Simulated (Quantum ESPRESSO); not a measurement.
**Band extrema and thermoelectric coefficients of Na3TeCl (invented, antiperovskite type)**

Wanted: the gap, valleys, effective masses and constant-relaxation-time transport of Na3TeCl (invented, antiperovskite type).

Method: DFT PBEsol, scalar-relativistic, plane waves, GBRV ultrasoft pseudopotentials, in Quantum ESPRESSO 7.5.

## Step 1: The structure

Symmetry: Pm-3m, No. 221, cubic system. The conventional cell has a = 6.460 Å, b = 6.460 Å, c = 6.460 Å, α = 90.00°, β = 90.00°, γ = 90.00°. Nearest to Cl lie 12 Na at 4.57 Å. Nearest to Te lie 6 Na at 3.23 Å. Na has 2 Te at 3.23 Å nearest. Farther neighbours and most contacts between anions are not listed.

## Step 2: A first look on a coarse mesh

A coarse mesh with broad smearing shows cheaply whether there is a gap and how far the cell is from rest. The later settings follow from it.

Input file probe.in:

```
&control
   calculation = 'scf'
   prefix = 'x'
   outdir = './tmp'
   pseudo_dir = './pseudo'
   tprnfor = .true.
   tstress = .true.
   verbosity = 'high'
/
&system
   ibrav = 0
   nat = 5
   ntyp = 3
   ecutwfc = 45.0
   ecutrho = 270.0
   occupations = 'smearing'
   smearing = 'gaussian'
   degauss = 0.01
/
&electrons
   conv_thr = 1.0d-07
   mixing_beta = 0.7
   electron_maxstep = 100
/
ATOMIC_SPECIES
 Cl     35.4500  Cl.upf
 Te    127.6000  Te.upf
 Na     22.9898  Na.upf
CELL_PARAMETERS angstrom
     6.460000000    0.000000000    0.000000000
     0.000000000    6.460000000    0.000000000
     0.000000000    0.000000000    6.460000000
ATOMIC_POSITIONS crystal
 Cl     0.000000000   0.000000000   0.000000000
 Te     0.500000000   0.500000000   0.500000000
 Na     0.500000000   0.500000000   0.000000000
 Na     0.500000000   0.000000000   0.500000000
 Na     0.000000000   0.500000000   0.500000000
K_POINTS automatic
 4 4 4 0 0 0
```

On the command line:

```console
OMP_NUM_THREADS=1 mpirun -n 4 pw.x -nk 4 -in probe.in > probe.out
```

Output:

```text
Program PWSCF v.7.5

     This program is part of the open-source Quantum ESPRESSO suite
     for quantum simulation of materials; please cite
         "P. Giannozzi et al., J. Phys.:Condens. Matter 21 395502 (2009);
         "P. Giannozzi et al., J. Phys.:Condens. Matter 29 465901 (2017);
         "P. Giannozzi et al., J. Chem. Phys. 152 154105 (2020);
     in publications or presentations arising from this work. More details at

     Message from routine setup:
     using ibrav=0 with symmetry is DISCOURAGED, use correct ibrav instead

     G-vector sticks info
     --------------------
     sticks:   dense  smooth     PW     G-vecs:    dense   smooth      PW
     Sum        3197    2129    601               136411    74125   11123

     Using Slab Decomposition

     bravais-lattice index     =            0
     lattice parameter (alat)  =      12.2076  a.u.
     unit-cell volume          =    1819.2574 (a.u.)^3
     number of atoms/cell      =            5
     number of atomic types    =            3
     number of electrons       =        40.00
     number of Kohn-Sham states=           24
     kinetic-energy cutoff     =      45.0000  Ry
     charge density cutoff     =     270.0000  Ry
     scf convergence threshold =      1.0E-07
     mixing beta               =       0.7000
     number of iterations used =            8  plain     mixing
     Exchange-correlation= SLA  PW   PSX  PSC
                           (   1   4  10   8   0   0   0)

     celldm(1)=  12.207631  celldm(2)=   0.000000  celldm(3)=   0.000000
     celldm(4)=   0.000000  celldm(5)=   0.000000  celldm(6)=   0.000000

     crystal axes: (cart. coord. in units of alat)
               a(1) = (   1.000000   0.000000   0.000000 )
               a(2) = (   0.000000   1.000000   0.000000 )
               a(3) = (   0.000000   0.000000   1.000000 )

     reciprocal axes: (cart. coord. in units 2 pi/alat)
               b(1) = (  1.000000  0.000000  0.000000 )
               b(2) = (  0.000000  1.000000  0.000000 )
               b(3) = (  0.000000  0.000000  1.000000 )

     PseudoPot. # 1 for Cl read from file:
     ./pseudo/Cl.upf
     Pseudo is Ultrasoft + core correction, Zval =  7.0
     Using radial grid of  909 points,  6 beta functions with:
                l(1) =   0
                l(2) =   0
                l(3) =   1
                l(4) =   1
                l(5) =   2
                l(6) =   2
     Q(r) pseudized with  8 coefficients,  rinner =    1.300   1.300   1.300
                                                       1.300   1.300

     PseudoPot. # 2 for Te read from file:
     ./pseudo/Te.upf
     Pseudo is Ultrasoft + core correction, Zval =  6.0
     Using radial grid of  891 points,  5 beta functions with:
                l(1) =   0
                l(2) =   0
                l(3) =   1
                l(4) =   1
                l(5) =   2
     Q(r) pseudized with  6 coefficients,  rinner =    1.800   1.800   1.800
                                                       1.800   1.800

     PseudoPot. # 3 for Na read from file:
     ./pseudo/Na.upf
     Pseudo is Ultrasoft, Zval =  9.0
     Using radial grid of  819 points,  5 beta functions with:
                l(1) =   0
                l(2) =   0
                l(3) =   1
                l(4) =   1
                l(5) =   2
     Q(r) pseudized with  8 coefficients,  rinner =    1.250   1.250   1.250
                                                       1.250   1.250

     atomic species   valence    mass     pseudopotential
     Cl                7.00    35.45000     Cl( 1.00)
     Te                6.00   127.60000     Te( 1.00)
     Na                9.00    22.98980     Na( 1.00)

     48 Sym. Ops., with inversion, found

                                    s                        frac. trans.

      isym =  1     identity

 cryst.   s( 1) = (     1          0          0      )
                  (     0          1          0      )
                  (     0          0          1      )

 cart.    s( 1) = (  1.0000000  0.0000000  0.0000000 )
                  (  0.0000000  1.0000000  0.0000000 )
                  (  0.0000000  0.0000000  1.0000000 )

      isym =  2     180 deg rotation - cart. axis [0,0,1]

 cryst.   s( 2) = (    -1          0          0      )
                  (     0         -1          0      )
                  (     0          0          1      )

 cart.    s( 2) = ( -1.0000000  0.0000000  0.0000000 )
                  (  0.0000000 -1.0000000  0.0000000 )
                  (  0.0000000  0.0000000  1.0000000 )

      isym =  3     180 deg rotation - cart. axis [0,1,0]

 cryst.   s( 3) = (    -1          0          0      )
                  (     0          1          0      )
                  (     0          0         -1      )

 cart.    s( 3) = ( -1.0000000  0.0000000  0.0000000 )
                  (  0.0000000  1.0000000  0.0000000 )
                  (  0.0000000  0.0000000 -1.0000000 )

      isym =  4     180 deg rotation - cart. axis [1,0,0]

 cryst.   s( 4) = (     1          0          0      )
                  (     0         -1          0      )
                  (     0          0         -1      )

 cart.    s( 4) = (  1.0000000  0.0000000  0.0000000 )
                  (  0.0000000 -1.0000000  0.0000000 )
                  (  0.0000000  0.0000000 -1.0000000 )

      isym =  5     180 deg rotation - cart. axis [1,1,0]

 cryst.   s( 5) = (     0          1          0      )
[...]
cart.    s( 5) = (  0.0000000  1.0000000  0.0000000 )
[...]
isym =  6     180 deg rotation - cart. axis [1,-1,0]

 cryst.   s( 6) = (     0         -1          0      )
[...]
cart.    s( 6) = (  0.0000000 -1.0000000  0.0000000 )
[...]
isym =  7      90 deg rotation - cart. axis [0,0,-1]

 cryst.   s( 7) = (     0         -1          0      )
[...]
cart.    s( 7) = (  0.0000000  1.0000000  0.0000000 )
[...]
isym =  8      90 deg rotation - cart. axis [0,0,1]

 cryst.   s( 8) = (     0          1          0      )
[...]
cart.    s( 8) = (  0.0000000 -1.0000000  0.0000000 )
[...]
isym =  9     180 deg rotation - cart. axis [1,0,1]

 cryst.   s( 9) = (     0          0          1      )
[...]
cart.    s( 9) = (  0.0000000  0.0000000  1.0000000 )
[...]
isym = 10     180 deg rotation - cart. axis [-1,0,1]

 cryst.   s(10) = (     0          0         -1      )
[...]
-25.0664 -25.0012 -25.0012 -25.0012 -13.1973 -10.0794  -1.9424  -1.7675
    -1.7675  -1.6389  -1.5265  -1.5265   1.0512   2.7000   2.7574   4.4033

     occupation numbers
     1.0000   1.0000   1.0000   1.0000   1.0000   1.0000   1.0000   1.0000
     1.0000   1.0000   1.0000   1.0000   1.0000   1.0000   1.0000   1.0000
     1.0000   1.0000   1.0000   1.0000   0.0000   0.0000   0.0000   0.0000

          k = 0.0000 0.0000-0.5000 (  9242 PWs)   bands (ev):

   -52.9721 -52.9721 -52.9721 -25.0666 -25.0665 -25.0665 -25.0665 -25.0665
   -25.0664 -25.0013 -25.0012 -25.0012 -13.1970 -10.0715  -2.0837  -1.7282
    -1.6678  -1.6678  -1.6186  -1.6186   1.6009   2.6125   2.9423   4.0849

     occupation numbers
     1.0000   1.0000   1.0000   1.0000   1.0000   1.0000   1.0000   1.0000
[...]
k = 0.0000 0.2500 0.2500 (  9294 PWs)   bands (ev):

[...]
occupation numbers
[...]
k = 0.0000 0.2500-0.5000 (  9278 PWs)   bands (ev):

[...]
occupation numbers
[...]
k = 0.0000-0.5000-0.5000 (  9300 PWs)   bands (ev):

[...]
occupation numbers
[...]
k = 0.2500 0.2500 0.2500 (  9273 PWs)   bands (ev):

[...]
occupation numbers
[...]
k = 0.2500 0.2500-0.5000 (  9254 PWs)   bands (ev):

[...]
occupation numbers
[...]
k = 0.2500-0.5000-0.5000 (  9280 PWs)   bands (ev):

[...]
occupation numbers
[...]
1.0000   1.0000   1.0000   1.0000   1.0000   1.0000   1.0000   1.0000
     1.0000   1.0000   1.0000   1.0000   0.0000   0.0000   0.0000   0.0000

          k =-0.5000-0.5000-0.5000 (  9328 PWs)   bands (ev):

   -52.9721 -52.9721 -52.9721 -25.0673 -25.0673 -25.0673 -25.0657 -25.0657
   -25.0657 -25.0041 -24.9999 -24.9999 -13.1959 -10.0397  -1.9938  -1.9938
    -1.9938  -1.6888  -1.6888  -1.6888   2.9188   2.9188   2.9188   3.9377

     occupation numbers
     1.0000   1.0000   1.0000   1.0000   1.0000   1.0000   1.0000   1.0000
     1.0000   1.0000   1.0000   1.0000   1.0000   1.0000   1.0000   1.0000
     1.0000   1.0000   1.0000   1.0000   0.0000   0.0000   0.0000   0.0000

     the Fermi energy is    -0.1532 ev

!    total energy              =    -345.41740171 Ry
     estimated scf accuracy    <       0.00000004 Ry
     smearing contrib. (-TS)   =      -0.00000000 Ry
     internal energy E=F+TS    =    -345.41740171 Ry

     The total energy is F=E-TS. E is the sum of the following terms:
     one-electron contribution =    -314.92756523 Ry
     hartree contribution      =     160.91531975 Ry
     xc contribution           =     -65.87900833 Ry
     ewald contribution        =    -125.52614789 Ry

     convergence has been achieved in   8 iterations

     negative rho (up, down):  1.502E-02 0.000E+00

     Forces acting on atoms (cartesian axes, Ry/au):

     atom    1 type  1   force =     0.00000000    0.00000000    0.00000000
     atom    2 type  2   force =     0.00000000    0.00000000    0.00000000
     atom    3 type  3   force =     0.00000000    0.00000000    0.00000000
     atom    4 type  3   force =     0.00000000    0.00000000    0.00000000
     atom    5 type  3   force =     0.00000000    0.00000000    0.00000000
     The non-local contrib.  to forces
     atom    1 type  1   force =     0.00000000    0.00000000    0.00000000
     atom    2 type  2   force =     0.00000000    0.00000000    0.00000000
     atom    3 type  3   force =     0.00000000    0.00000000    0.00000000
     atom    4 type  3   force =     0.00000000    0.00000000    0.00000000
     atom    5 type  3   force =     0.00000000    0.00000000    0.00000000
     The ionic contribution  to forces
     atom    1 type  1   force =    -0.00000000   -0.00000000   -0.00000000
     atom    2 type  2   force =     0.00000000    0.00000000    0.00000000
     atom    3 type  3   force =     0.00000000    0.00000000   -0.00000000
     atom    4 type  3   force =     0.00000000   -0.00000000    0.00000000
     atom    5 type  3   force =    -0.00000000    0.00000000    0.00000000
     The local contribution  to forces
     atom    1 type  1   force =     0.00000000    0.00000000   -0.00000000
[...]
The core correction contribution to forces
[...]
The Hubbard contrib.    to forces
[...]
atom    3 type  3   force =     0.00000000    0.00000000    0.00000000
     atom    4 type  3   force =     0.00000000    0.00000000    0.00000000
     atom    5 type  3   force =     0.00000000    0.00000000    0.00000000
     The SCF correction term to forces
     atom    1 type  1   force =     0.00000000   -0.00000000   -0.00000000
     atom    2 type  2   force =     0.00000000    0.00000000    0.00000000
     atom    3 type  3   force =     0.00000000   -0.00000000    0.00000000
     atom    4 type  3   force =    -0.00000000   -0.00000000    0.00000000
     atom    5 type  3   force =     0.00000000   -0.00000000   -0.00000000

     Total force =     0.000000     Total SCF correction =     0.000000

     Computing stress (Cartesian axis) and pressure

     negative rho (up, down):  1.502E-02 0.000E+00
          total   stress  (Ry/bohr**3)                   (kbar)     P=      -22.43
  -0.00015245   0.00000000   0.00000000          -22.43        0.00        0.00
   0.00000000  -0.00015245   0.00000000            0.00      -22.43        0.00
   0.00000000   0.00000000  -0.00015245            0.00        0.00      -22.43

     kinetic stress (kbar)   3602.99      0.00      0.00
                                0.00   3602.99      0.00
                                0.00      0.00   3602.99

     local   stress (kbar)   6707.58      0.00     -0.00
                                0.00   6707.58     -0.00
                               -0.00     -0.00   6707.58

     nonloc. stress (kbar)  -9851.24      0.00      0.00
                                0.00  -9851.24      0.00
                                0.00      0.00  -9851.24

     hartree stress (kbar)   4337.20     -0.00      0.00
                               -0.00   4337.20     -0.00
                                0.00     -0.00   4337.20

     exc-cor stress (kbar)   -246.96      0.00     -0.00
                                0.00   -246.96     -0.00
                               -0.00     -0.00   -246.96

     corecor stress (kbar)  -1188.66      0.00      0.00
                                0.00  -1188.66      0.00
                                0.00      0.00  -1188.66

     ewald   stress (kbar)  -3383.35     -0.00      0.00
                               -0.00  -3383.35     -0.00
                                0.00     -0.00  -3383.35

     hubbard stress (kbar)      0.00      0.00      0.00
                                0.00      0.00      0.00
                                0.00      0.00      0.00

     DFT-D   stress (kbar)      0.00      0.00      0.00
[...]
XDM     stress (kbar)      0.00      0.00      0.00
[...]
dft-nl  stress (kbar)      0.00      0.00      0.00
                                0.00      0.00      0.00
                                0.00      0.00      0.00

     TS-vdW  stress (kbar)      0.00      0.00      0.00
                                0.00      0.00      0.00
                                0.00      0.00      0.00

     MDB     stress (kbar)      0.00      0.00      0.00
                                0.00      0.00      0.00
                                0.00      0.00      0.00

     3D-RISM stress (kbar)      0.00      0.00      0.00
                                0.00      0.00      0.00
                                0.00      0.00      0.00

     Writing all to output data dir ./tmp/x.save/ :
     XML data file, charge density, pseudopotentials, collected wavefunctions

   JOB DONE.
```

Run time: 16 s. Hardware: 4 MPI ranks of Intel Xeon Platinum 8488C (Sapphire Rapids), shared host; peak memory 0.24 GiB.

This step gave:

```yaml
free_energy: -4699.6432 eV
energy_per_atom: -939.9286 eV
volume_per_atom: 53.92 Å³
pressure: -2.243 GPa
gap_on_the_ground_state_mesh: 2.093 eV
```

The cell starts stretched (-2.2 GPa), and the mesh shows a gap of 2.09 eV.

(Continued in part 2 of 6.)

[Launcher and loader lines and one remark on files are left out of these logs.]

[Logs are printed without paths, hosts, clocks, repeated set-up lines and the standing remarks that a program may print on its own settings, such as how far it seeks lower states.]

[Hosts, paths, dates, database ids (printed as entryN), source tags and the programs' standing remarks are cut or masked in the printed files.]
